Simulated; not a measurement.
# λ, α²F and ρ(T) of HfRe2 in the C11b ordering

How good a conductor is HfRe2 in the C11b ordering when only phonons scatter, and how much computing does the answer need?

Program: an electronic-structure code. Level of theory: DFT PBE, scalar-relativistic, plane waves, PAW, in the first sound run; inputs show where later runs differ. Results are calculated unless marked as measured.

The structure was built from a prototype and need not be the compound's stable phase.

### Step 1. The starting structure

It takes space group I4/mmm (No. 139, tetragonal). Conventional cell: a = 3.258 Å, b = 3.258 Å, c = 9.773 Å, α = 90.00°, β = 90.00°, γ = 90.00°. Nearest to Hf lie 8 Re at 2.82 Å. Re has 4 Hf at 2.82 Å and 4 Re at 2.82 Å nearest. Farther neighbours are not listed.

Structure file:

```cif
data_structure
_symmetry_space_group_name_H-M 'P 1'
_symmetry_Int_Tables_number 1
_cell_length_a 3.2576
_cell_length_b 3.2576
_cell_length_c 5.4021
_cell_angle_alpha 72.452
_cell_angle_beta 72.452
_cell_angle_gamma 90.000
_cell_volume 51.85
loop_
_atom_site_label
_atom_site_type_symbol
_atom_site_fract_x
_atom_site_fract_y
_atom_site_fract_z
_atom_site_occupancy
Hf1 Hf 0.00000 0.00000 0.00000 1
Re2 Re 0.66667 0.66667 0.66667 1
Re3 Re 0.33333 0.33333 0.33333 1
```

### Step 2. Rough relaxation

The start is far from rest, so a relaxation with loose thresholds does the first part.

Input file input.yaml:

```yaml
crystal:
  lattice:
    - [3.25756, 0.0, 0.0]
    - [0.0, 3.25756, 0.0]
    - [1.62878, 1.62878, 4.88635]
  atoms:
    - { symbol: Hf, position: [0.0, 0.0, 0.0] }
    - { symbol: Re, position: [0.66666667, 0.66666667, 0.66666667] }
    - { symbol: Re, position: [0.33333333, 0.33333333, 0.33333333] }
kpoints:
  mp_grid: { grid: [6, 6, 6] }
hamiltonian:
  xc: pbe
scf:
  occupations: { method: gaussian, width: 0.1 }
output:
  forces: true
  stress: true
  eigenvalues: true
relax:
  adjacent_minimum: "off"
  f_tol: 0.05
  max_steps: 80
  cell: { stress_tol: 0.5 }
```

The run is started by

```
$ dft run input.yaml --threads 4 --pin off --max-ram 8192MiB --backend cpu --events-out ev --progress --plain --runs-dir out
```

Numbers of over 12 decimals in the logs are rounded to 6 here.

The program printed:

```text
The last accepted step is kept in <dir> (removed where the run ends without a failure and the disk answers)
Engine: dft, aarch64-unknown-linux-gnu
Pseudopotentials: kind: paw
Pseudopotential: Hf, paw, valence charge 26, recommended cutoff 420 eV (normal), Hf.paw
Pseudopotential: Re, paw, valence charge 15, recommended cutoff 420 eV (normal), Re.paw
Functional definition: PBE
  parameter kappa = 0.804
  parameter beta = 0.066725
  exchange = pbe_x(kappa = kappa, mu = beta*pi^2/3)
  correlation = pbe_c(beta = beta)
Crystal: 3 atoms, lattice volume = 51.852 Å³
Basis set: ecut = 420 eV, 989 PW (Γ), exchange–correlation on 48×48×80 points (8 copies of the dense FFT grid, shifted against one another)
Bands: 34, of which v1, the nominal top of the filled ones, is band 28 counted from 1 (27 counted from 0)
Symmetry: 16 space group operations
Space group: I4/mmm (ITA 139), of the structure as read, at distance tolerance 3.7e-5 Å
k-points: 30 of 216
Non-local potential: Hf, projectors of the file, l = 0: 3, l = 1: 2, l = 2: 2, l = 3: 3
Non-local potential: Re, projectors of the file, l = 0: 3, l = 1: 2, l = 2: 2, l = 3: 1
PAW form: soft (Blöchl's): semilocal exchange-correlation on the pseudo side does not see the compensation charge
PAW one-centre angular grid: Hf, 590 points (default); XC on 64 Gauss nodes
PAW one-centre angular grid: Re, 590 points (default); XC on 64 Gauss nodes
Initial density: superposition of atomic densities (neutral atoms: chi_scale 0, normalization atom), corrected by the library's trained network
Initial wavefunctions: pseudopotential atomic-orbital guess
Functional: x = pbe(κ = 0.804, μ = 0.219515), c = pbe(β = 0.066725)
SCF iter   1: F=—  HF=-37457.875269 eV  |F-HF|=—  |Δ(HF+E_count)|=         —  Δρ=5.07e-3  dr2=9.43e-3  ethr=1.77e-3  ⟨swp⟩=4.9  Hψ=3363  notcnv=0
preconditioner: auto → Kerker (q_TF=auto, 2.764 Å⁻¹)  [metal: Δε(μ)=0.100 eV  Ē_g=12.513 eV  σ=0.100 eV  W_gap=0.42  n_scr=24 (ndim 8)  ℏωp=31.8 eV  f_vac=0.000  D(μ)=1.30/eV (n_scr^D=10)]
SCF iter   2: F=—  HF=-37457.875528 eV  |F-HF|=—  |Δ(HF+E_count)|=   2.58e-4  Δρ=2.85e-3  dr2=3.29e-3  ethr=1.68e-5  ⟨swp⟩=2.0  Hψ=1562  notcnv=0
SCF iter   3: F=—  HF=-37457.875604 eV  |F-HF|=—  |Δ(HF+E_count)|=   7.61e-5  Δρ=8.07e-4  dr2=3.19e-4  ethr=5.88e-6  ⟨swp⟩=2.0  Hψ=1468  notcnv=0
SCF iter   4: F=—  HF=-37457.875103 eV  |F-HF|=—  |Δ(HF+E_count)|=   5.01e-4  Δρ=3.57e-4  dr2=1.28e-4  ethr=5.70e-7  ⟨swp⟩=2.6  Hψ=1808  notcnv=0  defer=2
SCF iter   5: F=—  HF=-37457.875085 eV  |F-HF|=—  |Δ(HF+E_count)|=   1.80e-5  Δρ=1.27e-4  dr2=8.36e-6  ethr=2.29e-7  ⟨swp⟩=2.0  Hψ=1759  notcnv=0  defer=2
SCF iter   6: F=—  HF=-37457.875053 eV  |F-HF|=—  |Δ(HF+E_count)|=   3.17e-5  Δρ=2.54e-5  dr2=2.39e-7  ethr=1.49e-8  ⟨swp⟩=2.2  Hψ=1792  notcnv=0  defer=2
SCF iter   7: F=—  HF=-37457.875053 eV  |F-HF|=—  |Δ(HF+E_count)|=   1.27e-7  Δρ=6.21e-6  dr2=2.25e-8  ethr=1.79e-10  ⟨swp⟩=7.3  Hψ=4297  notcnv=0
SCF iter   8: F=-37457.875053 eV  HF=-37457.875053 eV  |F-HF|=2.65e-9  |Δ(HF+E_count)|=   4.26e-8  Δρ=1.66e-6  dr2=1.41e-9  ethr=4.01e-11  ⟨swp⟩=4.6  Hψ=3144  notcnv=0
SCF 1 converged in 8 iterations: F = -37457.875053 eV  dr2 = 1.41e-9
  greatest PAW one-centre occupation: 1.000 electrons in one spin orbital (limit 2), on the Re atom at site 2 (counted from 0), in its partial waves of l = 0
relax step   1: F+E_penalty+E_count = -37457.87505310 eV  Δ(F+E_penalty+E_count) = +0.000e0 eV  max|allowed force component| = 1.601e0 eV/Å  Δτ_max = 0.0000 Å  P = -8.590 GPa  Ω = 51.852 Å³  (8 SCF iters, dr2 threshold 1.00e-7 eV, accepted)
Crystal: 3 atoms, lattice volume = 47.032 Å³
Basis set: ecut = 420 eV, 923 PW (Γ), exchange–correlation on 48×48×80 points (8 copies of the dense FFT grid, shifted against one another)
Initial density: handed on by an earlier stage of this run
Initial wavefunctions: those handed on with the density
iter 1 solved again at ethr=2.43e-4 eV; its pass at ethr=3.10e-3 eV (dr2=1.36e-1 eV) is discarded
SCF iter   1: F=—  HF=-37457.308288 eV  |F-HF|=—  |Δ(HF+E_count)|=         —  Δρ=2.84e-2  dr2=1.36e-1  ethr=2.43e-4  ⟨swp⟩=1.0  Hψ=5074  notcnv=0
preconditioner: auto → Kerker (q_TF=auto, 2.809 Å⁻¹)  [metal: Δε(μ)=0.078 eV  Ē_g=12.923 eV  σ=0.100 eV  W_gap=0.39  n_scr=12 (ndim 8)  ℏωp=33.4 eV  f_vac=0.000  D(μ)=2.18/eV (n_scr^D=24)]
SCF iter   2: F=—  HF=-37457.291802 eV  |F-HF|=—  |Δ(HF+E_count)|=   1.65e-2  Δρ=1.61e-2  dr2=5.28e-2  ethr=2.43e-4  ⟨swp⟩=1.0  Hψ=1020  notcnv=0
SCF iter   3: F=—  HF=-37457.285133 eV  |F-HF|=—  |Δ(HF+E_count)|=   6.67e-3  Δρ=1.52e-3  dr2=1.95e-3  ethr=9.43e-5  ⟨swp⟩=2.5  Hψ=1787  notcnv=0
SCF iter   4: F=—  HF=-37457.285165 eV  |F-HF|=—  |Δ(HF+E_count)|=   3.15e-5  Δρ=5.88e-4  dr2=1.21e-4  ethr=3.49e-6  ⟨swp⟩=2.0  Hψ=1561  notcnv=0
SCF iter   5: F=—  HF=-37457.284847 eV  |F-HF|=—  |Δ(HF+E_count)|=   3.18e-4  Δρ=2.26e-4  dr2=2.49e-5  ethr=2.15e-7  ⟨swp⟩=2.6  Hψ=1845  notcnv=0
SCF iter   6: F=—  HF=-37457.284845 eV  |F-HF|=—  |Δ(HF+E_count)|=   1.59e-6  Δρ=5.54e-5  dr2=1.64e-6  ethr=4.45e-8  ⟨swp⟩=2.0  Hψ=1281  notcnv=0
SCF iter   7: F=-37457.284845 eV  HF=-37457.284845 eV  |F-HF|=4.05e-8  |Δ(HF+E_count)|=   3.60e-7  Δρ=1.32e-5  dr2=8.75e-8  ethr=5.36e-10  ⟨swp⟩=5.3  Hψ=4288  notcnv=0
SCF 2 converged in 7 iterations: F = -37457.284845 eV  dr2 = 8.75e-8
relax step   2: F+E_penalty+E_count = -37457.28484495 eV  Δ(F+E_penalty+E_count) = +5.902e-1 eV  max|allowed force component| = 3.684e0 eV/Å  Δτ_max = 0.1950 Å  P = +28.339 GPa  Ω = 47.032 Å³  energy of the carried Pulay correction = +3.760e-3 eV  (7 SCF iters, dr2 threshold 3.00e-7 eV, rejected (line search))
Crystal: 3 atoms, lattice volume = 51.714 Å³
Basis set: ecut = 420 eV, 1005 PW (Γ), exchange–correlation on 48×48×80 points (8 copies of the dense FFT grid, shifted against one another)
iter 1 solved again at ethr=1.05e-4 eV; its pass at ethr=3.10e-3 eV (dr2=5.87e-2 eV) is discarded
SCF iter   1: F=—  HF=-37457.987291 eV  |F-HF|=—  |Δ(HF+E_count)|=         —  Δρ=1.87e-2  dr2=5.92e-2  ethr=1.05e-4  ⟨swp⟩=1.1  Hψ=4909  notcnv=0
preconditioner: auto → Kerker (q_TF=auto, 2.765 Å⁻¹)  [metal: Δε(μ)=0.081 eV  Ē_g=12.530 eV  σ=0.100 eV  W_gap=0.43  n_scr=24 (ndim 8)  ℏωp=31.8 eV  f_vac=0.000  D(μ)=1.49/eV (n_scr^D=10)]
SCF iter   2: F=—  HF=-37457.983441 eV  |F-HF|=—  |Δ(HF+E_count)|=   3.85e-3  Δρ=1.07e-2  dr2=2.00e-2  ethr=1.05e-4  ⟨swp⟩=1.0  Hψ=1020  notcnv=0
SCF iter   3: F=—  HF=-37457.982921 eV  |F-HF|=—  |Δ(HF+E_count)|=   5.20e-4  Δρ=1.08e-3  dr2=4.46e-4  ethr=3.57e-5  ⟨swp⟩=2.2  Hψ=1716  notcnv=0
SCF iter   4: F=—  HF=-37457.982599 eV  |F-HF|=—  |Δ(HF+E_count)|=   3.22e-4  Δρ=6.46e-4  dr2=1.84e-4  ethr=7.96e-7  ⟨swp⟩=2.3  Hψ=1778  notcnv=0
SCF iter   5: F=—  HF=-37457.982573 eV  |F-HF|=—  |Δ(HF+E_count)|=   2.59e-5  Δρ=2.62e-4  dr2=3.59e-5  ethr=3.29e-7  ⟨swp⟩=2.8  Hψ=1842  notcnv=0
SCF iter   6: F=—  HF=-37457.982554 eV  |F-HF|=—  |Δ(HF+E_count)|=   1.97e-5  Δρ=5.54e-5  dr2=2.18e-6  ethr=6.41e-8  ⟨swp⟩=2.0  Hψ=1799  notcnv=0
SCF iter   7: F=—  HF=-37457.982551 eV  |F-HF|=—  |Δ(HF+E_count)|=   2.82e-6  Δρ=7.59e-6  dr2=4.72e-8  ethr=3.89e-9  ⟨swp⟩=2.1  Hψ=1820  notcnv=0
SCF iter   8: F=—  HF=-37457.982551 eV  |F-HF|=—  |Δ(HF+E_count)|=   1.04e-8  Δρ=2.35e-6  dr2=4.84e-9  ethr=8.43e-11  ⟨swp⟩=2.0  Hψ=1821  notcnv=0
SCF iter   9: F=-37457.982551 eV  HF=-37457.982551 eV  |F-HF|=1.46e-10  |Δ(HF+E_count)|=   3.81e-9  Δρ=5.61e-7  dr2=1.89e-10  ethr=5.36e-12  ⟨swp⟩=4.3  Hψ=3675  notcnv=0
SCF 3 converged in 9 iterations: F = -37457.982551 eV  dr2 = 1.89e-10
relax step   3: F+E_penalty+E_count = -37457.98255075 eV  Δ(F+E_penalty+E_count) = -1.075e-1 eV  max|allowed force component| = 3.484e-1 eV/Å  Δτ_max = 0.0841 Å  P = -6.473 GPa  Ω = 51.714 Å³  energy of the carried Pulay correction = +1.029e-4 eV  (9 SCF iters, accepted)
[...]
relax step   4: F+E_penalty+E_count = -37458.02394800 eV  Δ(F+E_penalty+E_count) = -4.140e-2 eV  max|allowed force component| = 3.954e-2 eV/Å  Δτ_max = 0.0222 Å  P = +1.856 GPa  Ω = 49.851 Å³  energy of the carried Pulay correction = +1.518e-3 eV  (7 SCF iters, dr2 threshold 3.00e-7 eV, accepted)
[...]
relax step   5: F+E_penalty+E_count = -37458.02818573 eV  Δ(F+E_penalty+E_count) = -4.238e-3 eV  max|allowed force component| = 4.363e-2 eV/Å  Δτ_max = 0.0006 Å  P = +0.355 GPa  Ω = 50.123 Å³  energy of the carried Pulay correction = +1.307e-3 eV  (6 SCF iters, dr2 threshold 3.00e-7 eV, accepted)
Initial wavefunctions: pseudopotential atomic-orbital guess (no wavefunctions were taken with the density)
iter 1 solved again at ethr=9.40e-9 eV; its pass at ethr=3.10e-3 eV (dr2=5.27e-6 eV) is discarded
SCF iter   1: F=—  HF=-37458.026898 eV  |F-HF|=—  |Δ(HF+E_count)|=         —  Δρ=1.22e-4  dr2=1.02e-6  ethr=9.40e-9  ⟨swp⟩=3.8  Hψ=6466  notcnv=0
preconditioner: auto → Resta (q_TF=auto, 2.779 Å⁻¹)  ε∞=7.6  [insulator: Δε(μ)=0.116 eV  Ē_g=12.628 eV  σ=0.100 eV  W_gap=0.52  n_scr=24 (ndim 8)  ℏωp=32.3 eV  f_vac=0.000  D(μ)=1.47/eV (n_scr^D=10)  ε∞_Penn≈7.6]
SCF iter   2: F=—  HF=-37458.026888 eV  |F-HF|=—  |Δ(HF+E_count)|=   9.70e-6  Δρ=6.54e-5  dr2=4.12e-7  ethr=1.83e-9  ⟨swp⟩=2.4  Hψ=1723  notcnv=0
SCF iter   3: F=—  HF=-37458.026888 eV  |F-HF|=—  |Δ(HF+E_count)|=   2.28e-8  Δρ=3.28e-5  dr2=7.90e-8  ethr=7.36e-10  ⟨swp⟩=2.3  Hψ=1727  notcnv=0
iter 4 did not close the SCF: its close was put off for the readings that it lacked (scf_convergence_deferred on its scf_iter line)
SCF iter   4: F=-37458.026888 eV  HF=-37458.026888 eV  |F-HF|=1.75e-10  |Δ(HF+E_count)|=   2.94e-8  Δρ=2.73e-6  dr2=1.41e-9  ethr=1.41e-10  ⟨swp⟩=2.0  Hψ=1861  notcnv=0
iter 5 did not close the SCF: its close was put off for the readings that it lacked (scf_convergence_deferred on its scf_iter line)
SCF iter   5: F=-37458.026888 eV  HF=-37458.026888 eV  |F-HF|=1.31e-10  |Δ(HF+E_count)|=  6.69e-10  Δρ=5.50e-7  dr2=5.11e-11  ethr=2.51e-12  ⟨swp⟩=2.0  Hψ=1802  notcnv=0
SCF iter   6: F=-37458.026888 eV  HF=-37458.026888 eV  |F-HF|=7.28e-12  |Δ(HF+E_count)|=  3.64e-11  Δρ=1.05e-7  dr2=3.66e-12  ethr=1.00e-12  ⟨swp⟩=2.2  Hψ=3222  notcnv=0
SCF 6 converged in 6 iterations: F = -37458.026888 eV  dr2 = 3.66e-12
relax step   6: F+E_penalty+E_count = -37458.02688809 eV  Δ(F+E_penalty+E_count) = +1.298e-3 eV  max|allowed force component| = 4.353e-2 eV/Å  Δτ_max = 0.0000 Å  P = +0.356 GPa  Ω = 50.123 Å³  stress off target by 4.54e-1 GPa  SCF on the basis re-selected at this cell (its energy is not comparable with the rows above)  (6 SCF iters)
basis re-selected at this cell: Δ(F+E_penalty+E_count) = +1.298e-3 eV, ΔP = +0.001 GPa vs the last step (what re-selecting the basis moved, of the pressure what is left beyond the Pulay correction that the steps carried, after the strain that the cell walked since its last selection, with what the two solves' SCF thresholds leave and, on support functions, any second-order correction that the steps lacked; it is no m [...]
SCF converged after 6 iterations
Free energy (F): -37458.026888 eV
Harris-Foulkes:  -37458.026888 eV  (|F-HF|=7.28e-12)
Internal energy: -37458.019561 eV  (E = F + TS)
E sigma→0 (E₀):  -37458.023225 eV
Entropy (-TS):   -0.007327 eV (-2.442 meV/atom)
Fermi energy:    23.357765 eV
--- Per-component energies (eV) ---
  E_band       = -47.823920
  E_kinetic    = 1504.661779
  E_local      = -6594.892778  (includes V_loc(G=0)·N_el)
  E_nonlocal   = -1144.628797
  E_hartree    = 2964.748381
  E_xc         = -1107.817184
  E_vxc        = -874.143117  (∫ρ·V_xc dr)
  E_paw        = -24247.558161  (= ΣΔE_a)
  E_vpaw       = 1131.682517  (= ΣTr[D̂ρ^β])
  E_aug_tail   = -0.000153  (compensation charges beyond the density's cutoff)
  E_ewald      = -8832.532649
  E_smearing   = -0.007327  (= −TS)
  E_closure    = 0.000000  (closes the sum)
  Σ components = -37458.026888   (vs F -37458.026888, Δ=0.00e0)
--- Forces (eV/Å), atoms counted from 1 ---
  atom   1  Hf     0.00000000     0.00000000     0.00000000
  atom   2  Re     0.00000000     0.00000000     0.04352730
  atom   3  Re     0.00000000     0.00000000    -0.04352730
  max |Σ_I F_I| component: 6.94e-18 eV/Å
--- Stress (GPa, compression-positive) ---
        0.307044       0.000000       0.000000
        0.000000       0.307044       0.000000
        0.000000       0.000000       0.454351
  P = ⅓ Tr σ = 0.3561 GPa (3.561 kbar)
--- Band table (eV; the first three rows and the last of 30) ---
  k-point 0: bands = [... 24 lower, 21.4874, 21.4874, 21.5775, 23.3775, 23.3775, 25.0365, 25.4275, 25.5040, ... 2 higher]
  k-point 1: bands = [... 24 lower, 21.4551, 21.4551, 21.6443, 23.1002, 23.1002, 24.8110, 24.9453, 25.1341, ... 2 higher]
  k-point 2: bands = [... 24 lower, 21.3909, 21.3909, 21.7977, 22.7169, 22.7169, 24.2488, 24.3904, 24.8151, ... 2 higher]
  k-point 29: bands = [... 24 lower, 20.3527, 20.8646, 22.7058, 23.6272, 24.4434, 24.8113, 24.8135, 24.8526, ... 2 higher]
--- Relaxed structure (5 steps of the walk, 4 accepted, 1 SCFs on fresh bases) ---
  F+E_penalty+E_count = -37458.02688809 eV   max|allowed force component| = 4.353e-2 eV/Å   (the final SCF, on the basis selected at the relaxed cell)
  cell:  # Å, volume = 50.1235 Å³
    - [3.201603, 0, 0.0]
    - [0, 3.201603, 0.0]
    - [1.600802, 1.600802, 4.889968]
  atoms:
    - { symbol: Hf, position: [0, 0, 0.0] }
    - { symbol: Re, position: [0.672935, 0.672935, 0.654131] }
    - { symbol: Re, position: [0.327065, 0.327065, 0.345869] }
```

Elapsed: 6.4 s, on 4 threads of Arm Neoverse V2, shared host; peak memory 0.39 GiB; 21 s of CPU time.

Relaxation path:

| step | energy less that of the first step (eV) | largest force component (eV/Å) | pressure (GPa) | volume (Å³) |
| --- | --- | --- | --- | --- |
| 1 | 0.0000 | 1.6008 | -8.59 | 51.85 |
| 2 | 0.5902 | 3.6837 | 28.34 | 47.03 |
| 3 | -0.1075 | 0.3484 | -6.47 | 51.71 |
| 4 | -0.1489 | 0.0395 | 1.86 | 49.85 |
| 5 | -0.1531 | 0.0436 | 0.36 | 50.12 |
| 6* | -0.1518 | 0.0435 | 0.36 | 50.12 |

Relaxation steps marked * repeat the geometry before them on a plane-wave basis chosen anew for their cell, so energy and pressure can jump there. Relaxation step 2 was tried and not accepted.

The run keeps the 16 symmetry operations that it works with, so distortions that break them were not tested.

| conventional cell, symmetrised | before | after | change |
| --- | --- | --- | --- |
| a (Å) | 3.258 | 3.202 | -1.7 % |
| b (Å) | 3.258 | 3.202 | -1.7 % |
| c (Å) | 9.773 | 9.780 | +0.1 % |
| volume (Å³/atom) | 17.28 | 16.71 | -3.3 % |

The atoms that moved most (Å, as changes of fractional coordinates times the final cell):

| atom | dx | dy | dz | length |
| --- | --- | --- | --- | --- |
| Re2 | 0.000 | 0.000 | -0.061 | 0.061 |
| Re3 | 0.000 | 0.000 | 0.061 | 0.061 |

Final coordinates:

```xyz
3
Lattice="3.2016 0.0000 0.0000 0.0000 3.2016 0.0000 1.6008 1.6008 4.8900" Properties=species:S:1:pos:R:3 pbc="T T T"
Hf    0.0000    0.0000    0.0000
Re    3.2016    3.2016    3.1987
Re    1.6008    1.6008    1.6913
```

This step gave:

| Quantity | Value |
| --- | --- |
| pressure | 0.3561 GPa |
| volume per atom | 16.71 Å³ |
| metallic on mesh | yes |
| gap on the k-mesh | 0 eV |

The largest force is now 0.044 eV/Å and the largest stress component 0.45 GPa.

### Step 3. Relaxing cell and atoms

Lattice constant and positions set the bands and the force constants, so the cell is relaxed first.

input.yaml, the sections that differ from step 2:

```yaml
crystal:
  lattice:
    - [3.2016034462, 0.0, 0.0]
    - [0.0, 3.2016034462, 0.0]
    - [1.6008017231, 1.6008017231, 4.8899676405]
  atoms:
    - { symbol: Hf, position: [0.0, 0.0, 0.0] }
    - { symbol: Re, position: [0.6729345616, 0.6729345616, 0.6541308768] }
    - { symbol: Re, position: [0.3270654384, 0.3270654384, 0.3458691232] }
kpoints:
  mp_grid: { grid: [10, 10, 10] }
relax:
  adjacent_minimum: "off"
  f_tol: 0.005
  max_steps: 80
  cell: { stress_tol: 0.05 }
# hamiltonian, scf, output: as in step 2
```

The program printed:

```text
[the first part of the log is left out]
  E_vxc        = -873.932632  (∫ρ·V_xc dr)
  E_paw        = -24247.455480  (= ΣΔE_a)
  E_vpaw       = 1131.897536  (= ΣTr[D̂ρ^β])
  E_aug_tail   = -0.000153  (compensation charges beyond the density's cutoff)
  E_ewald      = -8825.975492
  E_smearing   = -0.006749  (= −TS)
  E_closure    = 0.000000  (closes the sum)
  Σ components = -37458.008271   (vs F -37458.008271, Δ=0.00e0)
--- Forces (eV/Å), atoms counted from 1 ---
  atom   1  Hf     0.00000000     0.00000000     0.00000000
[...]
0.000000      -0.009759       0.000000
        0.000000       0.000000       0.030573
  P = ⅓ Tr σ = 0.0037 GPa (0.037 kbar)
--- Band table (eV; the first three rows and the last of 102) ---
[...]
--- Relaxed structure (4 steps of the walk, 3 accepted, 1 SCFs on fresh bases) ---
[...]
cell:  # Å, volume = 50.2812 Å³
    - [3.207724, 0, 0.0]
    - [0, 3.207724, 0.0]
    - [1.603862, 1.603862, 4.886660]
  atoms:
    - { symbol: Hf, position: [0, 0, 0] }
    - { symbol: Re, position: [0.673549, 0.673549, 0.652901] }
    - { symbol: Re, position: [0.326451, 0.326451, 0.347099] }
```

It took 13 s on 4 threads; peak memory 0.47 GiB.

The steps of the relaxation:

| step | energy less that of the first step (eV) | largest force component (eV/Å) | pressure (GPa) | volume (Å³) |
| --- | --- | --- | --- | --- |
| 1 | 0.0000 | 0.1456 | 0.66 | 50.12 |
| 2 | 0.0087 | 0.3309 | -2.21 | 50.82 |
| 3 | -0.0012 | 0.0178 | 0.09 | 50.27 |
| 4 | -0.0012 | 0.0014 | 0.00 | 50.28 |
| 5 | -0.0013 | 0.0014 | 0.00 | 50.28 |

The log counts 1 steps on a newly chosen plane-wave basis, not all of them marked here; energy and pressure can jump at such steps. Relaxation step 2 was tried and not accepted.

| conventional cell, symmetrised | before | after | change |
| --- | --- | --- | --- |
| a (Å) | 3.202 | 3.208 | +0.2 % |
| b (Å) | 3.202 | 3.208 | +0.2 % |
| c (Å) | 9.780 | 9.773 | -0.1 % |
| volume (Å³/atom) | 16.71 | 16.76 | +0.3 % |

The relaxed structure:

```
Hf Re
1.0
     3.20772    0.00000    0.00000
     0.00000    3.20772    0.00000
     1.60386    1.60386    4.88666
Hf Re
1 2
Direct
  0.00000 0.00000 0.00000
  0.67355 0.67355 0.65290
  0.32645 0.32645 0.34710
```

Numbers from this step:

| Property | Result |
| --- | --- |
| pressure | 0.003685 GPa |
| volume per atom | 16.76 Å³ |

The largest force is now 0.0014 eV/Å and the largest stress component 0.031 GPa.

(Continued in part 2 of 4.)

[Logs are printed without paths, hosts, clocks, repeated set-up lines and the standing remarks that a program may print on its own settings, such as how far it seeks lower states.]

[Hosts, paths, dates, database ids (printed as entryN), source tags and the programs' standing remarks are cut or masked in the printed files.]
